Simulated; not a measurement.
## Simulated STM of Ag(100)-p(2x2)-La, bridge site

What would an STM show on Ag(100)-p(2x2)-La, bridge site at several biases?

Main program and level: unnamed code; plane-wave DFT, LDA, built-in PAW, in the first sound run; inputs show where later runs differ.

## Step 1: The structure

The cell holds 17 atoms: 16 Ag and 1 La. Its edges and angles: a = 5.784 Å, b = 5.784 Å, c = 26.421 Å, α = 90.0°, β = 90.0°, γ = 90.0°. Vacuum lies along c.

## Step 2: Relaxation

The structure is relaxed first, because levels and dipoles at a surface follow the positions of the outer atoms.

File input.yaml:

```yaml
crystal:
  lattice:
    - [5.7841334701, 0.0, 0.0]
    - [0.0, 5.7841334701, 0.0]
    - [0.0, 0.0, 26.4205750638]
  atoms:
    - { symbol: Ag, position: [0.25, 0.25, 0.3217189626] }
    - { symbol: Ag, position: [0.25, 0.75, 0.3217189626] }
    - { symbol: Ag, position: [0.75, 0.25, 0.3217189626] }
    - { symbol: Ag, position: [0.75, 0.75, 0.3217189626] }
    - { symbol: Ag, position: [0.0, 0.0, 0.39912076] }
    - { symbol: Ag, position: [0.0, 0.5, 0.39912076] }
    - { symbol: Ag, position: [0.5, 0.0, 0.39912076] }
    - { symbol: Ag, position: [0.5, 0.5, 0.39912076] }
    - { symbol: Ag, position: [0.25, 0.25, 0.4765225575] }
    - { symbol: Ag, position: [0.25, 0.75, 0.4765225575] }
    - { symbol: Ag, position: [0.75, 0.25, 0.4765225575] }
    - { symbol: Ag, position: [0.75, 0.75, 0.4765225575] }
    - { symbol: Ag, position: [0.0, 0.0, 0.553924355] }
    - { symbol: Ag, position: [0.0, 0.5, 0.553924355] }
    - { symbol: Ag, position: [0.5, 0.0, 0.553924355] }
    - { symbol: Ag, position: [0.5, 0.5, 0.553924355] }
    - { symbol: La, position: [0.25, 0.0, 0.6782810374] }
kpoints:
  mp_grid: { grid: [5, 5, 1] }
hamiltonian:
  xc: lda
scf:
  occupations: { method: fermi_dirac, width: 0.1 }
  convergence: { dr2_threshold: 1.0e-08 }
efield:
  axis: 3
  dipole_correction: true
  ramp_position: 0.97
  ramp_width: 0.06
relax:
  f_tol: 0.015
  max_steps: 90
  constraints: [{ sites: [0, 1, 2, 3, 4, 5, 6, 7] }]
output:
  write_potential: true
  write_density: true
  volumetric_format: npy
```

Launch:

```sh
dft run input.yaml --threads 4 --pin off --max-ram 12288MiB --backend cpu --events-out ev --progress --plain --runs-dir out
```

Numbers of over 12 decimals in the logs are rounded to 6 here.

What it wrote:

```text
Engine: dft, aarch64-unknown-linux-gnu
Pseudopotentials: kind: paw
Pseudopotential: Ag, paw, valence charge 19, recommended cutoff 420 eV (normal), Ag.paw
Pseudopotential: La, paw, valence charge 11, recommended cutoff 420 eV (normal), La.paw
Functional definition: SPW92
  exchange = slater_x
  correlation = pw_c
Crystal: 17 atoms, lattice volume = 883.932 Å³
Basis set: ecut = 420 eV, 17373 PW (Γ)
Bands: 189, of which v1, the nominal top of the filled ones, is band 158 counted from 1 (157 counted from 0)
Symmetry: 4 space group operations
Space group: Pmm2 (ITA 25), of the structure as read, at distance tolerance 9.6e-5 Å
k-points: 9 of 25
Non-local potential: Ag, projectors of the file, l = 0: 3, l = 1: 2, l = 2: 2, l = 3: 1
Non-local potential: La, projectors of the file, l = 0: 3, l = 1: 2, l = 2: 2, l = 3: 3
PAW form: soft (Blöchl's): semilocal exchange-correlation on the pseudo side does not see the compensation charge
PAW frozen core: Ag, regenerated for the run's functional, and the local potential with it (the file was generated under x = pbe(κ = 0.804, μ = 0.219515), c = pbe(β = 0.066725))
PAW frozen core: La, regenerated for the run's functional, and the local potential with it (the file was generated under x = pbe(κ = 0.804, μ = 0.219515), c = pbe(β = 0.066725))
PAW one-centre angular grid: Ag, 590 points (default); XC on 64 Gauss nodes
PAW one-centre angular grid: La, 590 points (default); XC on 64 Gauss nodes
Initial density: superposition of atomic densities (neutral atoms: chi_scale 0, normalization atom), corrected by the library's trained network
Initial wavefunctions: pseudopotential atomic-orbital guess
Functional: x = slater, c = lda
SCF iter   1: F=—  HF=-125399.383030 eV  |F-HF|=—  |Δ(HF+E_count)|=         —  Δρ=5.37e-2  dr2=7.75e1  ethr=1.77e-3  p=0.467 e·Å  D=9.57e-2 V/Å  ΔV_dip=-2.53 eV  dr2_dipole=2.28e1  V_vac-E_F(+/−)=2.56/5.09 eV  ⟨swp⟩=6.2  Hψ=6449  notcnv=0  defer=31
efield: sawtooth ramp at fractional position 0.9700 (set: `efield.ramp_position`, or a place that a band, a saddle search or an elastic batch's reference lends), width 0.0600; the density the first Hamiltonian is built on has a dipole p = 0.467 e·Å; the dipole correction subtracts the counter field D = 9.57e-2 V/Å, which shifts the + side's vacuum level by -2.53 eV against the − side's; the planar-averaged density in the ramp window peaks in size at 3.1e-5 e/Å³
preconditioner: auto → LDOS  [metal: Δε(μ)=0.023 eV  Ē_g=6.222 eV  σ=0.100 eV  W_gap=0.06  n_scr=174 (ndim 8)  ℏωp=17.0 eV  f_vac=0.575  D(μ)=28.93/eV (n_scr^D=200)  β→1.0]
SCF iter   2: F=—  HF=-125398.827886 eV  |F-HF|=—  |Δ(HF+E_count)|=   5.55e-1  Δρ=1.13e-2  dr2=4.51e0  ethr=1.77e-3  p=0.355 e·Å  D=7.27e-2 V/Å  ΔV_dip=-1.92 eV  dr2_dipole=1.92e0  V_vac-E_F(+/−)=2.89/4.81 eV  ⟨swp⟩=2.0  Hψ=2989  notcnv=0  defer=47
SCF iter   3: F=—  HF=-125398.803518 eV  |F-HF|=—  |Δ(HF+E_count)|=   2.44e-2  Δρ=3.91e-2  dr2=3.00e1  ethr=1.43e-3  p=0.330 e·Å  D=6.76e-2 V/Å  ΔV_dip=-1.79 eV  dr2_dipole=5.39e0  V_vac-E_F(+/−)=3.07/4.86 eV  ⟨swp⟩=2.0  Hψ=2665  notcnv=0  defer=47  recentre
SCF iter   4: F=—  HF=-125398.471583 eV  |F-HF|=—  |Δ(HF+E_count)|=   3.32e-1  Δρ=2.49e-3  dr2=3.44e-1  ethr=1.43e-3  p=0.294 e·Å  D=6.02e-2 V/Å  ΔV_dip=-1.59 eV  dr2_dipole=8.17e-2  V_vac-E_F(+/−)=3.06/4.65 eV  ⟨swp⟩=2.0  Hψ=2042  notcnv=0  defer=47
SCF iter   5: F=—  HF=-125398.462479 eV  |F-HF|=—  |Δ(HF+E_count)|=   9.10e-3  Δρ=4.08e-3  dr2=2.87e-1  ethr=1.09e-4  p=0.292 e·Å  D=5.98e-2 V/Å  ΔV_dip=-1.58 eV  dr2_dipole=5.10e-3  V_vac-E_F(+/−)=3.06/4.64 eV  ⟨swp⟩=2.0  Hψ=2199  notcnv=0  defer=58
SCF iter   6: F=—  HF=-125398.454476 eV  |F-HF|=—  |Δ(HF+E_count)|=   8.00e-3  Δρ=2.38e-3  dr2=9.02e-2  ethr=9.12e-5  p=0.314 e·Å  D=6.43e-2 V/Å  ΔV_dip=-1.70 eV  dr2_dipole=6.96e-3  V_vac-E_F(+/−)=2.96/4.66 eV  ⟨swp⟩=1.8  Hψ=1672  notcnv=0  defer=58
SCF iter   7: F=—  HF=-125398.452374 eV  |F-HF|=—  |Δ(HF+E_count)|=   2.10e-3  Δρ=1.29e-3  dr2=2.77e-2  ethr=2.86e-5  p=0.317 e·Å  D=6.49e-2 V/Å  ΔV_dip=-1.71 eV  dr2_dipole=2.06e-3  V_vac-E_F(+/−)=2.94/4.65 eV  ⟨swp⟩=1.4  Hψ=1698  notcnv=0  defer=58
SCF iter   8: F=—  HF=-125398.451595 eV  |F-HF|=—  |Δ(HF+E_count)|=   7.79e-4  Δρ=3.28e-4  dr2=1.62e-3  ethr=8.81e-6  p=0.322 e·Å  D=6.59e-2 V/Å  ΔV_dip=-1.74 eV  dr2_dipole=2.50e-4  V_vac-E_F(+/−)=2.91/4.66 eV  ⟨swp⟩=1.4  Hψ=1931  notcnv=0  defer=58
SCF iter   9: F=—  HF=-125398.451637 eV  |F-HF|=—  |Δ(HF+E_count)|=   4.17e-5  Δρ=4.44e-4  dr2=3.29e-3  ethr=5.14e-7  p=0.324 e·Å  D=6.63e-2 V/Å  ΔV_dip=-1.75 eV  dr2_dipole=4.60e-4  V_vac-E_F(+/−)=2.91/4.66 eV  ⟨swp⟩=1.9  Hψ=2019  notcnv=0  defer=58
SCF iter  10: F=—  HF=-125398.451578 eV  |F-HF|=—  |Δ(HF+E_count)|=   5.82e-5  Δρ=2.47e-4  dr2=1.04e-3  ethr=5.14e-7  p=0.324 e·Å  D=6.64e-2 V/Å  ΔV_dip=-1.75 eV  dr2_dipole=1.41e-4  V_vac-E_F(+/−)=2.91/4.66 eV  ⟨swp⟩=1.0  Hψ=1641  notcnv=0  defer=58
SCF iter  11: F=—  HF=-125398.451554 eV  |F-HF|=—  |Δ(HF+E_count)|=   2.39e-5  Δρ=2.00e-5  dr2=9.52e-6  ethr=3.31e-7  p=0.325 e·Å  D=6.65e-2 V/Å  ΔV_dip=-1.76 eV  dr2_dipole=1.71e-6  V_vac-E_F(+/−)=2.91/4.66 eV  ⟨swp⟩=1.0  Hψ=1641  notcnv=0  defer=58
SCF iter  12: F=—  HF=-125398.451042 eV  |F-HF|=—  |Δ(HF+E_count)|=   5.12e-4  Δρ=1.43e-5  dr2=3.66e-6  ethr=3.02e-9  p=0.325 e·Å  D=6.65e-2 V/Å  ΔV_dip=-1.76 eV  dr2_dipole=6.44e-7  V_vac-E_F(+/−)=2.90/4.66 eV  ⟨swp⟩=2.0  Hψ=2514  notcnv=0  defer=58
SCF iter  13: F=—  HF=-125398.451042 eV  |F-HF|=—  |Δ(HF+E_count)|=   7.70e-8  Δρ=4.13e-6  dr2=3.83e-7  ethr=1.16e-9  p=0.325 e·Å  D=6.65e-2 V/Å  ΔV_dip=-1.76 eV  dr2_dipole=9.57e-8  V_vac-E_F(+/−)=2.90/4.66 eV  ⟨swp⟩=1.0  Hψ=1641  notcnv=0  defer=58
SCF iter  14: F=—  HF=-125398.451042 eV  |F-HF|=—  |Δ(HF+E_count)|=   1.33e-8  Δρ=3.08e-6  dr2=1.27e-7  ethr=1.22e-10  p=0.325 e·Å  D=6.65e-2 V/Å  ΔV_dip=-1.76 eV  dr2_dipole=3.42e-9  V_vac-E_F(+/−)=2.90/4.66 eV  ⟨swp⟩=2.0  Hψ=2478  notcnv=0  defer=58
SCF iter  15: F=—  HF=-125398.451042 eV  |F-HF|=—  |Δ(HF+E_count)|=  7.28e-10  Δρ=9.82e-7  dr2=1.59e-8  ethr=4.03e-11  p=0.325 e·Å  D=6.65e-2 V/Å  ΔV_dip=-1.76 eV  dr2_dipole=9.92e-10  V_vac-E_F(+/−)=2.90/4.66 eV  ⟨swp⟩=1.0  Hψ=1641  notcnv=0  defer=58
SCF iter  16: F=-125398.451042 eV  HF=-125398.451042 eV  |F-HF|=1.50e-9  |Δ(HF+E_count)|=  6.40e-10  Δρ=2.27e-7  dr2=1.01e-9  ethr=3.17e-12  p=0.325 e·Å  D=6.65e-2 V/Å  ΔV_dip=-1.76 eV  dr2_dipole=1.30e-10  V_vac-E_F(+/−)=2.90/4.66 eV  ⟨swp⟩=8.0  Hψ=8954  notcnv=0
SCF 1 converged in 16 iterations: F = -125398.451042 eV  dr2 = 1.01e-9
[...]
relax step   8: F+E_penalty+E_count = -125400.32270269 eV  Δ(F+E_penalty+E_count) = -1.013e-1 eV  max|allowed force component| = 1.514e-1 eV/Å  Δτ_max = 0.2000 Å  (11 SCF iters, accepted)
[...]
relax step   9: F+E_penalty+E_count = -125400.33379856 eV  Δ(F+E_penalty+E_count) = -1.110e-2 eV  max|allowed force component| = 2.188e-2 eV/Å  Δτ_max = 0.0762 Å  (11 SCF iters, accepted)
SCF iter   1: F=—  HF=-125400.334456 eV  |F-HF|=—  |Δ(HF+E_count)|=         —  Δρ=1.15e-4  dr2=2.00e-4  ethr=1.05e-6  p=0.401 e·Å  D=8.21e-2 V/Å  ΔV_dip=-2.17 eV  dr2_dipole=5.55e-5  V_vac-E_F(+/−)=2.51/4.68 eV  ⟨swp⟩=2.6  Hψ=3590  notcnv=0  defer=54
efield: sawtooth ramp at fractional position 0.9700 (set: `efield.ramp_position`, or a place that a band, a saddle search or an elastic batch's reference lends), width 0.0600; the density the first Hamiltonian is built on has a dipole p = 0.401 e·Å; the dipole correction subtracts the counter field D = 8.21e-2 V/Å, which shifts the + side's vacuum level by -2.17 eV against the − side's; the planar-averaged density in the ramp window peaks in size at 1.0e-6 e/Å³
preconditioner: auto → LDOS  [metal: Δε(μ)=0.072 eV  Ē_g=7.059 eV  σ=0.100 eV  W_gap=0.18  n_scr=174 (ndim 8)  ℏωp=17.0 eV  f_vac=0.609  D(μ)=8.31/eV (n_scr^D=38)  β→1.0]
SCF iter   2: F=—  HF=-125400.334440 eV  |F-HF|=—  |Δ(HF+E_count)|=   1.58e-5  Δρ=9.72e-5  dr2=1.87e-4  ethr=6.36e-8  p=0.401 e·Å  D=8.22e-2 V/Å  ΔV_dip=-2.17 eV  dr2_dipole=2.16e-5  V_vac-E_F(+/−)=2.51/4.68 eV  ⟨swp⟩=2.0  Hψ=2994  notcnv=0  defer=54
SCF iter   3: F=—  HF=-125400.334422 eV  |F-HF|=—  |Δ(HF+E_count)|=   1.80e-5  Δρ=2.97e-5  dr2=1.39e-5  ethr=5.94e-8  p=0.401 e·Å  D=8.21e-2 V/Å  ΔV_dip=-2.17 eV  dr2_dipole=2.32e-6  V_vac-E_F(+/−)=2.51/4.68 eV  ⟨swp⟩=2.0  Hψ=2630  notcnv=0  defer=54
SCF iter   4: F=—  HF=-125400.333941 eV  |F-HF|=—  |Δ(HF+E_count)|=   4.82e-4  Δρ=2.26e-5  dr2=5.06e-6  ethr=4.42e-9  p=0.401 e·Å  D=8.21e-2 V/Å  ΔV_dip=-2.17 eV  dr2_dipole=2.57e-10  V_vac-E_F(+/−)=2.51/4.68 eV  ⟨swp⟩=2.2  Hψ=3145  notcnv=0  defer=54
SCF iter   5: F=—  HF=-125400.333940 eV  |F-HF|=—  |Δ(HF+E_count)|=   9.75e-7  Δρ=2.98e-6  dr2=2.22e-7  ethr=1.61e-9  p=0.401 e·Å  D=8.21e-2 V/Å  ΔV_dip=-2.17 eV  dr2_dipole=6.50e-9  V_vac-E_F(+/−)=2.51/4.68 eV  ⟨swp⟩=2.0  Hψ=2921  notcnv=0  defer=54
SCF iter   6: F=—  HF=-125400.333940 eV  |F-HF|=—  |Δ(HF+E_count)|=   7.33e-9  Δρ=2.43e-6  dr2=7.09e-8  ethr=7.04e-11  p=0.401 e·Å  D=8.21e-2 V/Å  ΔV_dip=-2.17 eV  dr2_dipole=3.17e-9  V_vac-E_F(+/−)=2.51/4.68 eV  ⟨swp⟩=2.0  Hψ=3076  notcnv=0  defer=54
SCF iter   7: F=-125400.333940 eV  HF=-125400.333940 eV  |F-HF|=6.17e-9  |Δ(HF+E_count)|=   9.12e-9  Δρ=6.25e-7  dr2=8.85e-9  ethr=3.17e-12  p=0.401 e·Å  D=8.21e-2 V/Å  ΔV_dip=-2.17 eV  dr2_dipole=1.88e-9  V_vac-E_F(+/−)=2.51/4.68 eV  ⟨swp⟩=6.9  Hψ=11046  notcnv=0
SCF 10 converged in 7 iterations: F = -125400.333940 eV  dr2 = 8.85e-9
relax step  10: F+E_penalty+E_count = -125400.33393967 eV  Δ(F+E_penalty+E_count) = -1.411e-4 eV  max|allowed force component| = 2.861e-3 eV/Å  Δτ_max = 0.0056 Å  (7 SCF iters, accepted)
NSCF: frozen V_eff on 9 k-points
the band table was solved once a step of the walk had ended and its energy, with any forces and stress, was formed, with the checks that follow a solve (6751 applications of the Hamiltonian). They found nothing against the state; the energy, forces and stress were not computed again (output.eigenvalues in the input reference)
WARN: The output density's exchange-correlation potential varies sharply where the density is thin. Do not read a vacuum level from v_tot or v_xc, or from such a field of the output density. On a cell that repeats whose density bears no net charge and no dipole along the vacuum's axis use v_es (v_loc + v_h of the components); under efield.dipole_correction with no amplitude use v_es + v_field, which holds any externa [...]
SCF converged after 7 iterations
Free energy (F): -125400.333940 eV
Harris-Foulkes:  -125400.333940 eV  (|F-HF|=6.17e-9)
Internal energy: -125400.048454 eV  (E = F + TS)
E sigma→0 (E₀):  -125400.191197 eV
Entropy (-TS):   -0.285485 eV (-16.793 meV/atom)
Fermi energy:    3.500198 eV
Dipole field:    D = 0.082062 V/Å  (p = 0.400868 e·Å, saw-weighted, corrected)
Work function:   Φ+ = 2.5129 eV   Φ− = 4.6810 eV
Levels:          The Fermi level and band energies are counted from a zero that moves with the ramp; work functions are not
--- Per-component energies (eV) ---
  E_band       = -8081.680456
  E_kinetic    = 8630.162619
  E_local      = -598732.320293  (includes V_loc(G=0)·N_el)
  E_nonlocal   = 1484.827351
  E_hartree    = 295535.227384
  E_xc         = -3070.823019
  E_vxc        = -3892.722459  (∫ρ·V_xc dr)
  E_paw        = -65570.951174  (= ΣΔE_a)
  E_vpaw       = -6682.284300  (= ΣTr[D̂ρ^β])
  E_aug_tail   = 0.004183  (compensation charges beyond the density's cutoff)
  E_efield     = 0.016448  (sawtooth field / dipole correction)
  E_vefield    = 40.133358  (∫n·V_field dr)
  E_ewald      = 236311.888412
  E_core_change = 11.919636  (= ΣΔE_core)
  E_smearing   = -0.285485  (= −TS)
  E_closure    = 0.000000  (closes the sum)
  Σ components = -125400.333940   (vs F -125400.333940, Δ=0.00e0)
--- Forces (eV/Å), atoms counted from 1 ---
  atom   1  Ag     0.00000000     0.00049208     0.49930842
  atom   2  Ag     0.00000000    -0.00049208     0.49930842
  atom   3  Ag     0.00000000    -0.01077781     0.48127643
  atom   4  Ag     0.00000000     0.01077781     0.48127643
  atom   5  Ag    -0.01131470     0.00000000    -0.32331912
  atom   6  Ag     0.21032623     0.00000000    -0.65450534
  atom   7  Ag     0.01131470     0.00000000    -0.32331912
  atom   8  Ag    -0.21032623     0.00000000    -0.65450534
  atom   9  Ag     0.00000000     0.00089951    -0.00132788
  atom  10  Ag     0.00000000    -0.00089951    -0.00132788
  atom  11  Ag     0.00000000    -0.00286105    -0.00215322
  atom  12  Ag     0.00000000     0.00286105    -0.00215322
  atom  13  Ag    -0.00154589     0.00000000     0.00074208
  atom  14  Ag     0.00158368     0.00000000    -0.00017445
  atom  15  Ag     0.00154589     0.00000000     0.00074208
  atom  16  Ag    -0.00158368     0.00000000    -0.00017445
  atom  17  La     0.00000000     0.00000000     0.00004111
  max |Σ_I F_I| component: 2.65e-4 eV/Å
--- Band table (eV; the first three rows and the last of 9) ---
  k-point 0: bands = [... 154 lower, 2.7981, 2.8320, 3.0048, 3.0355, 3.5842, 3.6117, 3.6785, 3.9834, ... 27 higher]
  k-point 1: bands = [... 154 lower, 2.9354, 2.9970, 3.2731, 3.4092, 3.8941, 3.9470, 4.0142, 4.0482, ... 27 higher]
  k-point 2: bands = [... 154 lower, 3.3515, 3.4182, 3.5409, 3.8112, 3.9476, 3.9912, 4.0327, 4.0574, ... 27 higher]
  k-point 8: bands = [... 154 lower, 1.7061, 2.5091, 2.5898, 3.2705, 3.4298, 3.9384, 4.0468, 4.0527, ... 27 higher]
--- Relaxed structure (10 steps of the walk, 10 accepted, 0 SCFs on fresh bases) ---
  F+E_penalty+E_count = -125400.33393967 eV   max|allowed force component| = 2.861e-3 eV/Å
  atoms:
    - { symbol: Ag, position: [0.25, 0.25, 0.3217189626] }
    - { symbol: Ag, position: [0.25, 0.75, 0.3217189626] }
    - { symbol: Ag, position: [0.75, 0.25, 0.3217189626] }
    - { symbol: Ag, position: [0.75, 0.75, 0.3217189626] }
    - { symbol: Ag, position: [0.0, 0.0, 0.39912076] }
    - { symbol: Ag, position: [0.0, 0.5, 0.39912076] }
    - { symbol: Ag, position: [0.5, 0.0, 0.39912076] }
    - { symbol: Ag, position: [0.5, 0.5, 0.39912076] }
    - { symbol: Ag, position: [0.25, 0.256393, 0.473384] }
    - { symbol: Ag, position: [0.25, 0.743607, 0.473384] }
    - { symbol: Ag, position: [0.75, 0.263764, 0.471031] }
    - { symbol: Ag, position: [0.75, 0.736236, 0.471031] }
    - { symbol: Ag, position: [-0.019817, 0.0, 0.538986] }
    - { symbol: Ag, position: [0.00536691, 0.5, 0.552649] }
    - { symbol: Ag, position: [0.519817, 0.0, 0.538986] }
    - { symbol: Ag, position: [0.494633, 0.5, 0.552649] }
    - { symbol: La, position: [0.25, 0.0, 0.622811] }
```

Elapsed: 9 min, on 4 threads of Arm Neoverse V2, shared host; peak memory 3.4 GiB; 36 min of CPU time.

Step by step:

```tsv
step	energy less that of the first step (eV)	largest force component (eV/Å)
1	0.0000	1.7252
2	-0.3292	1.8058
3	-0.6762	1.8234
4	-1.0228	1.6865
5	-1.3214	1.5219
6	-1.5771	1.2392
7	-1.7703	0.7820
8	-1.8717	0.1514
9	-1.8828	0.0219
10	-1.8829	0.0029
```

The run keeps the 4 symmetry operations that it works with, so distortions that break them were not tested.

The atoms that moved most (Å):

```tsv
atom	dx	dy	dz	length
La17	0.000	0.000	-1.466	1.466
Ag15	0.115	0.000	-0.395	0.411
Ag13	-0.115	0.000	-0.395	0.411
Ag11	0.000	0.080	-0.145	0.166
Ag12	0.000	-0.080	-0.145	0.166
Ag9	0.000	0.037	-0.083	0.091
Ag10	0.000	-0.037	-0.083	0.091
Ag14	0.031	0.000	-0.034	0.046
```

Numbers from this step:

```yaml
energy_at_zero_smearing: -125400.1912 eV
work_function_upper_face: 2.513 eV
work_function_lower_face: 4.681 eV
dipole_along_the_normal: 0.4009 e·Å
step_between_the_vacuum_levels: -2.168 eV
```

The relaxation took 10 steps and lowered the energy by 1.9 eV; the largest force on the free atoms ends at 0.0029 eV/Å.

The work function of the upper face is 2.51 eV.

(Part 1 of 3 ends here.)

[Logs are printed without paths, hosts, clocks, repeated set-up lines and the standing remarks that a program may print on its own settings, such as how far it seeks lower states.]

[Hosts, paths, dates, database ids (printed as entryN), source tags and the programs' standing remarks are cut or masked in the printed files.]
